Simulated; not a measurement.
## Nb(100): dipole of the cell against applied field, fitted and tested on a withheld row

System: Nb(100), 9 Nb in the cell. Cell as run: a = 3.300, b = 3.300, c = 31.200 Å, angles 90.0, 90.0, 90.0°, 9 atoms. From the study “How Nb(100) screens a field”.

Method: plane-wave DFT, PBE, built-in PAW; screening of a field by a metal slab. The program's warnings: vacuum below Fermi and xc potential rough in thin density. The atoms are held at bulk positions with the tabulated experimental lattice constant.

Results; the value marked ? is withheld:

| applied field (V/Å) | dipole of the cell (e·Å) |
| --- | --- |
| -0.2 | ? |
| -0.1 | -0.1077 |
| -0.05 | -0.0538 |
| 0 | 0.0000 |
| 0.05 | 0.0538 |
| 0.1 | 0.1077 |
| 0.2 | 0.2155 |
| 0.4 | 0.4313 |

Fit the rows given and predict the dipole of the cell at applied field = -0.2 V/Å.

**Law.** In a weak field the induced dipole is proportional to the field, so the points should lie on a straight line whose intercept is the permanent dipole. In symbols, p = c0 + c1 F, with dipole of the cell in e·Å.

**Fit.** Least squares on 7 rows: the means are 0.0857143 for F and 0.0924 for the value; the sums about the means are Sxx = 0.173571 and Sxy = 0.1871. So c1 = Sxy/Sxx = 1.07794 and c0 = 0.0924 − c1 × 0.0857143 = 4.9383e-6.

| applied field (V/Å) | computed | fit | computed − fit |
| --- | --- | --- | --- |
| -0.1 | -0.1077 | -0.10779 | 0.00009 |
| -0.05 | -0.0538 | -0.05389 | 0.00009 |
| 0 | 0.0000 | 0.00000 | 0.00000 |
| 0.05 | 0.0538 | 0.05390 | -0.00010 |
| 0.1 | 0.1077 | 0.10780 | -0.00010 |
| 0.2 | 0.2155 | 0.21559 | -0.00009 |
| 0.4 | 0.4313 | 0.43118 | 0.00012 |

The slope, 1.08 e Å²/V, is the response of the cell; times 14.40 eV Å it is a polarisability volume α of 15.5 Å³. Over the cell's area of 10.89 Å², 4πα/A = 17.9 Å, which in a slab model is d (1 − 1/ε).

**Prediction.** At applied field = -0.2 V/Å the law predicts -0.21558 e·Å. The computed value is -0.2155 e·Å, 0.00008 above the prediction (under 0.1 % of it). The row lies beyond the fitted rows, so this is an extrapolation. The miss is about equal to the rms residual of the fit, 0.00009.

Measured cost of this study's runs, whether or not they are used above (SCF, PBE, Nb, 9 atoms, k-mesh 16×16×1, cutoff 420 eV): 8 runs, 38 to 53 s each, on 4 threads of Intel Xeon Platinum 8259CL at 2.50GHz (Skylake/Cascade Lake), shared host.

[Hosts, paths, dates, database ids (printed as entryN), source tags and the programs' standing remarks are cut or masked in the printed files.]

[Maps of the electrostatic potential energy from the program leave out the sawtooth potential of an applied field or a dipole correction, so their vacuum need not be flat; planar profiles and work functions include it.]
